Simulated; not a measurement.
# Quasiparticle gap of HfS2 (1T monolayer), part 2 of 2

Wanted: the fundamental gap of HfS2 (1T monolayer) with a many-body correction, and what it costs.

PBE, then G0W0 on it, plane waves, PAW. Known limits of the many-body steps: not at the basis limit; coarse mesh for a sheet; no spin-orbit coupling.

So far. Step 2 (The PBE band structure): The gap is indirect, with the least direct gap 0.75 eV higher.

## (3) The quasiparticle correction

G0W0 replaces the xc potential by the self-energy, built once from these orbitals. Only a window of levels is corrected, while the sums run over the empty bands that the input names.

This step: G0W0 on PBE, plane waves, PAW.

Input file input.yaml:

```yaml
crystal:
  lattice:
    - [3.6556486985, 0.0, 0.0]
    - [-1.8278243492, 3.1658846402, 0.0]
    - [0.0, 0.0, 29.0]
  atoms:
    - { symbol: Hf, position: [0.0, 0.0, 0.5] }
    - { symbol: S, position: [0.3333333333, 0.6666666667, 0.549798938] }
    - { symbol: S, position: [0.6666666667, 0.3333333333, 0.450201062] }
  periodic: [true, true, false]
kpoints:
  mp_grid: { grid: [6, 6, 1] }
hamiltonian:
  xc: pbe
scf:
  occupations: { method: fixed }
  convergence: { dr2_threshold: 1.0e-10 }
gw:
  n_empty_bands: 879
  ecut_chi: 110.0
  qp_bands: [v2, c2]
  qp_kpoints: band_edges
  screening: { model: contour_deformation }
```

Launch:

```sh
dft run input.yaml --threads 3 --pin off --max-ram 92160MiB --backend cuda --events-out ev --progress --plain --runs-dir out --devices 1 --max-vram 13GiB  # rebuilt from the run's record
```

Numbers of over 12 decimals in the logs are rounded to 6 here.

The program printed:

```text
GPUs: using 1 of 1 available (devices: 1).
[...]
GPU FFT provider: cuFFT
GPU libraries: cuBLAS 13.8.2, cuFFT 12.4.0, cuSOLVER 12.3.4
Crystal: 3 atoms, lattice volume = 335.627 Å³
Basis set: ecut = 420 eV, 6433 PW (Γ)
Bands: 23, of which v1, the nominal top of the filled ones, is band 19 counted from 1 (18 counted from 0)
Symmetry: 12 space group operations
[...]
k-points: 7 of 36
[...]
GPU buffer pool allocated for 125000 grid points (all kernels)
[...]
SCF iter   1: F=—  HF=-17530.193916 eV  |F-HF|=—  |Δ(HF+E_count)|=         —  Δρ=6.61e-4  dr2=1.94e-3  ethr=1.77e-3  ⟨swp⟩=7.3  Hψ=883  notcnv=0  defer=13
[...]
SCF iter   9: F=-17530.195467 eV  HF=-17530.195467 eV  |F-HF|=1.09e-10  |Δ(HF+E_count)|=  8.48e-10  Δρ=5.72e-8  dr2=1.27e-11  ethr=1.00e-12  ⟨swp⟩=14.7  Hψ=904  notcnv=0
SCF 1 converged in 9 iterations: F = -17530.195467 eV  dr2 = 1.27e-11
[...]
NSCF: frozen V_eff on 7 k-points
the band table was solved once the SCF had ended and its energy, with any forces and stress, was formed, with the checks that follow a solve (1110 applications of the Hamiltonian). They found nothing against the state; the energy, forces and stress were not computed again (output.eigenvalues in the input reference)
[...]
G₀W₀ screening: q 1/7
[... further progress lines ...]
SCF converged after 9 iterations
Free energy (F): -17530.195467 eV
[...]
Internal energy: -17530.195467 eV  (E = F + TS)
E sigma→0 (E₀):  -17530.195467 eV
Fermi energy:    -6.409948 eV
[...]
--- Band table (eV; the first three rows and the last of 7) ---
  k-point 0: bands = [... 15 lower, -9.0126, -7.2260, -6.4099, -6.4099, -4.3422, -4.3422, -3.5891, -1.0937]
  k-point 1: bands = [... 15 lower, -8.8665, -7.8827, -6.9797, -6.8451, -4.4572, -3.5880, -3.0743, -1.5265]
  k-point 2: bands = [... 15 lower, -8.8475, -8.7324, -7.4419, -7.2304, -4.9244, -2.7063, -2.4555, -0.7303]
  k-point 6: bands = [... 15 lower, -9.7717, -8.2093, -8.2093, -8.1414, -3.6401, -2.7858, -2.7858, -0.5125]
--- G₀W₀: contour deformation, 7 samples at zero and on the imaginary axis and 2 off it, 36 q-points, 879 empty bands' worth ---
  eigenvalues of the whole cell's RPA ε∞ on this k-mesh (on a slab, of 1 + 4πα/V) = 1.1546, 3.0303, 3.0303; static W/v taken at q = 0 is 0.535696
  gw.qp_kpoints: band_edges: 7 of 7 stored k-points solved, in 1 pass; an edge of the gap read off the rows below is read off those points alone
    ik  band        ε_KS         Σx   Σc(E_QP)       V_xc       Z   E_QP_lin       E_QP  E_QP is
     0    18     -6.4099   -18.5830     1.6022   -16.2665  0.7263    -7.1414    -7.1242  root
     0    19     -6.4099   -18.5830     1.6022   -16.2665  0.7263    -7.1414    -7.1242  root
     0    20     -4.3422   -10.7056    -4.5062   -15.8582  0.7322    -3.6805    -3.6958  root
     0    21     -4.3422   -10.7056    -4.5062   -15.8582  0.7322    -3.6805    -3.6958  root
     1    18     -6.9797   -18.0941     1.5893   -15.7912  0.7221    -7.7114    -7.6932  root
     1    19     -6.8451   -17.8521     1.9596   -15.1237  0.7147    -7.6373    -7.6140  root
     1    20     -4.4572   -10.3685    -4.2814   -15.2541  0.7338    -3.8402    -3.8531  root
     1    21     -3.5880   -11.1632    -4.6769   -16.4701  0.7156    -2.9426    -2.9581  root
     2    18     -7.4419   -18.2988     1.9562   -15.5736  0.7161    -8.2349    -8.2110  root
     2    19     -7.2304   -17.9704     2.0837   -15.1241  0.7076    -8.0184    -7.9930  root
     2    20     -4.9244   -10.0354    -3.9632   -14.5588  0.7377    -4.3539    -4.3642  root
     2    21     -2.7063   -11.3240    -5.3074   -17.3024  0.6993    -2.0165    -2.0353  root
     3    18     -7.6438   -17.9285     2.2980   -14.8348  0.7008    -8.4711    -8.4396  root
     3    19     -7.4601   -18.5429     2.1184   -15.6290  0.7156    -8.2814    -8.2556  root
     3    20     -5.0944   -10.1941    -3.7999   -14.5377  0.7373    -4.5415    -4.5508  root
     3    21     -2.3399   -11.7441    -5.6297   -18.0849  0.6952    -1.6070    -1.6289  root
     4    18     -7.9322   -17.8956     1.9586   -15.2173  0.7058    -8.6759    -8.6520  root
     4    19     -6.9366   -18.1593     2.0205   -15.3795  0.7121    -7.7188    -7.6959  root
     4    20     -3.9897   -10.3345    -4.6110   -15.5616  0.7235    -3.3577    -3.3736  root
     4    21     -3.7342   -10.7148    -4.1891   -15.4720  0.7217    -3.1542    -3.1660  root
     5    18     -8.3198   -18.2402     2.3929   -15.0966  0.6887    -9.0923    -9.0706  root
     5    19     -7.5866   -18.0944     2.2618   -15.0556  0.7024    -8.3928    -8.3636  root
     5    20     -4.2247   -10.5377    -4.1596   -15.2650  0.7276    -3.6448    -3.6571  root
     5    21     -2.8929   -10.8625    -4.9703   -16.4679  0.7077    -2.2373    -2.2579  root
     6    18     -8.2093   -18.3240     2.4778   -15.1210  0.6774    -8.9575    -8.9345  root
     6    19     -8.1414   -18.0896     2.5768   -14.6820  0.6983    -9.0063    -8.9721  root
     6    20     -3.6401   -10.2412    -4.8844   -15.7625  0.7242    -2.9883    -3.0033  root
     6    21     -2.7858   -10.9791    -4.9976   -16.6104  0.7000    -2.1354    -2.1521  root
```

The job ended after 91 s (1 × NVIDIA H100 80GB HBM3 (shared by 6 runs) with 3 threads of AMD EPYC 7R13 (Zen 3), shared host; peak memory 2.9 GiB).

This step gave:

* bands summed: 898
* plane waves in the screening matrix: 895
* q-points in the mesh: 36
* G0W0 gap on the mesh: 2.573 eV
* k of the valence top: 0, 0, 0
* k of the conduction bottom: 0, -0.5, 0
* starting gap on the mesh: 1.316 eV
* Z at the valence top: 0.7263
* Z at the conduction bottom: 0.7373
* least direct G0W0 gap on the computed points: 3.428 eV

The gap on the mesh goes from 1.32 eV to 2.57 eV, a correction of +1.26 eV. Between the two edge states, bare exchange in place of the xc potential would open the gap by 6.66 eV, and correlation takes back 5.40 eV.

Limits: finite bands, cutoff and mesh; coarse mesh for a sheet; no spin-orbit coupling. v1 is the top filled band, c1 the lowest empty one. Levels before and after the correction, in eV, zero at the valence-band top of each column:

|  | conduction bottom | valence top |
| --- | --- | --- |
| Kohn-Sham | 1.32 | 0.00 |
| G0W0 | 2.57 | 0.00 |

|  | level | occupation | energy (eV) |
| --- | --- | --- | --- |
| Kohn-Sham | Γ v2-v1 | 2 | 0.000 |
| Kohn-Sham | Γ c1-c2 | 0 | 2.068 |
| Kohn-Sham | (0 -0.5 0) v2 | 2 | -1.234 |
| Kohn-Sham | (0 -0.5 0) v1 | 2 | -1.050 |
| Kohn-Sham | (0 -0.5 0) c1 | 0 | 1.316 |
| Kohn-Sham | (0 -0.5 0) c2 | 0 | 4.070 |
| G0W0 | Γ v2-v1 | 2 | 0.000 |
| G0W0 | Γ c1-c2 | 0 | 3.428 |
| G0W0 | (0 -0.5 0) v2 | 2 | -1.315 |
| G0W0 | (0 -0.5 0) v1 | 2 | -1.131 |
| G0W0 | (0 -0.5 0) c1 | 0 | 2.573 |
| G0W0 | (0 -0.5 0) c2 | 0 | 5.495 |

How the two edges are built up, in eV (the quasiparticle level is the starting level plus Σx plus Σc less Vxc):

| run | edge | start | Σx | Σc | Vxc | Z | QP |
| --- | --- | --- | --- | --- | --- | --- | --- |
| G0W0 | valence top | -6.41 | -18.58 | 1.60 | -16.27 | 0.73 | -7.12 |
| G0W0 | conduction bottom | -5.09 | -10.19 | -3.80 | -14.54 | 0.74 | -4.55 |

## (4) Spin-orbit coupling

The many-body steps leave out spin-orbit coupling, so its effect is taken from a two-component run, with twice the bands.

This step: DFT, PBE with spin-orbit coupling, plane waves, PAW.

input.yaml, the sections that differ from step 3:

```yaml
kpoints:
  mp_grid: { grid: [9, 9, 1] }
  band_path:
    path:
      - [0, 0, 0]
      - [0.5, 0, 0]
      - [0.3333333333333, 0.3333333333333, 0]
      - [0, 0, 0]
    npoints: 10
scf:
  occupations: { method: fixed }
  n_extra_bands: 10
magnetization:
  noncollinear: true
  spin_orbit: true
output:
  eigenvalues: true
# crystal, hamiltonian: as in step 3
# gw: removed
```

The program printed:

```text
[...]
GPUs: using 1 of 1 available (devices: 1).
[...]
non-collinear run that drives no moment, with spin-orbit: no starting moment large enough to seed its density (crystal.atoms[].spin), no starting occupations that ask for one, no magnetisation constraint and no magnetic field, so the semilocal B_xc is pinned to zero
[...]
GPU FFT provider: cuFFT
GPU libraries: cuBLAS 13.8.2, cuFFT 12.4.0, cuSOLVER 12.3.4
Crystal: 3 atoms, lattice volume = 335.627 Å³
Basis set: ecut = 420 eV, 6433 PW (Γ)
Bands: 48, of which v1, the nominal top of the filled ones, is band 38 counted from 1 (37 counted from 0)
Symmetry: 12 space group operations + 12 with time reversal
[...]
k-points: 12 of 81
Projection manifold: j_resolved (fully-relativistic pseudo-atomic orbitals)
[...]
GPU buffer pool allocated for 125000 grid points (all kernels)
[...]
SCF iter   1: F=—  HF=-17549.765687 eV  |F-HF|=—  |Δ(HF+E_count)|=         —  Δρ=2.41e-2  dr2=3.18e0  dr2_m=0.00e0 (ungated)  ethr=3.10e-3  |M|=0.00e0 ∫|m|=0.00e0 μB  |m|>n=0.0e0 m-floor=0.0e0 τ_xc=0.0e0  β_m=0.30  ⟨swp⟩=7.1  Hψ=1647  notcnv=0  defer=72
[...]
SCF iter   9: F=-17548.841287 eV  HF=-17548.841287 eV  |F-HF|=1.80e-9  |Δ(HF+E_count)|=   1.46e-7  Δρ=1.17e-6  dr2=5.31e-9  dr2_m=0.00e0 (ungated)  ethr=2.63e-10  |M|=0.00e0 ∫|m|=0.00e0 μB  |m|>n=0.0e0 m-floor=0.0e0 τ_xc=0.0e0  ⟨swp⟩=24.1  Hψ=2077  notcnv=0
SCF 1 converged in 9 iterations: F = -17548.841287 eV  dr2 = 5.31e-9
[...]
SCF converged after 9 iterations
Magnetization: |M| = 0.0000 μB,  M = (+0.0000, +0.0000, +0.0000) μB
Absolute magnetization: 0.0000 μB (∫|m|)
  site 0: m = (+0.0000, +0.0000, +0.0000) μB, |m| = 0.0000 μB  (R = 1.05 Å)
  site 1: m = (+0.0000, +0.0000, +0.0000) μB, |m| = 0.0000 μB  (R = 1.05 Å)
  site 2: m = (+0.0000, +0.0000, +0.0000) μB, |m| = 0.0000 μB  (R = 1.05 Å)
Free energy (F): -17548.841287 eV
[...]
Internal energy: -17548.841287 eV  (E = F + TS)
E sigma→0 (E₀):  -17548.841287 eV
Fermi energy:    -6.345161 eV
[...]
--- Band table (eV; the first three rows and the last of 12) ---
  k-point 0: bands = [... 34 lower, -6.4798, -6.4798, -6.3452, -6.3452, -4.3618, -4.3618, -4.3273, -4.3273, ... 6 higher]
  k-point 1: bands = [... 34 lower, -6.9743, -6.9743, -6.7121, -6.7121, -4.3385, -4.3385, -3.9447, -3.9447, ... 6 higher]
  k-point 2: bands = [... 34 lower, -7.2152, -7.2152, -6.8331, -6.8331, -4.6168, -4.6168, -3.2641, -3.2641, ... 6 higher]
  k-point 11: bands = [... 34 lower, -8.2048, -8.2048, -8.1137, -8.1137, -3.6412, -3.6412, -2.8931, -2.8931, ... 6 higher]
```

The job ended after 9.9 s (1 × NVIDIA H100 80GB HBM3 (shared by 6 runs) with 3 threads; peak memory 1.3 GiB; 15 s of CPU time).

Numbers from this step:

* filled bands: 38
* gap: 1.258 eV
* valence top at: Γ
* conduction bottom at: M
* least direct gap: 1.983 eV
* cell height: 29.00 Å
* thickness between outer atoms: 2.888 Å
* ionisation potential (top face): 6.345 eV
* electron affinity (top face): 5.087 eV

The gap stands −0.06 eV against PBE.

With spin-orbit coupling the PBE gap goes from 1.316 eV to 1.258 eV, a change of −0.058 eV, read at the same corners and edge points and on the mesh. Added to the G0W0 gap, 2.573 eV, it gives 2.516 eV.

## (5) What came out

```
PBE gap                    : 1.32 eV, indirect
G0W0 gap on the mesh       : 2.57 eV, from k = Γ to k = (0.000, -0.500, 0.000)
with the spin-orbit change : 2.52 eV
GW settings                : 6×6×1 mesh, 879 empty bands, screening to 110 eV
known limits               : not at the basis limit; coarse mesh for a sheet
```

In words: G0W0 changes the gap by +1.26 eV, from 1.32 eV to 2.57 eV on the mesh: the valence edge shifts by −0.71 eV and the conduction edge by +0.54 eV on the run's own scale; in a sheet such absolute shifts are far from their band limit. Z is 0.73 and 0.74 at the edges, as usual for well-defined quasiparticles. The GW step took 91 s, about 12 times the 7.8 s of the PBE step. The run is at finite bands, cutoff and mesh; with a second rung (898 bands and 110 eV gave 2.57 eV, 1634 bands and 165 eV 2.62 eV), a line in one over the bands estimates the limit at 2.68 eV on this mesh. The mesh in the plane is coarse for a sheet; gap and any exciton binding can still move on denser ones.

[Paths, hosts, dates, memory and timing lines, banners, echoed tables and standing remarks are left out of the program output.]

[Logs are printed without paths, hosts, clocks, repeated set-up lines and the standing remarks that a program may print on its own settings, such as how far it seeks lower states.]

[Runs of the session that timed out or met a known fault of the program may be left out.]

[Cells called generated may have been cut or substituted from an entry of the Crystallography Open Database or the Materials Project.]

[Hosts, paths, dates, database ids (printed as entryN), source tags and the programs' standing remarks are cut or masked in the printed files.]
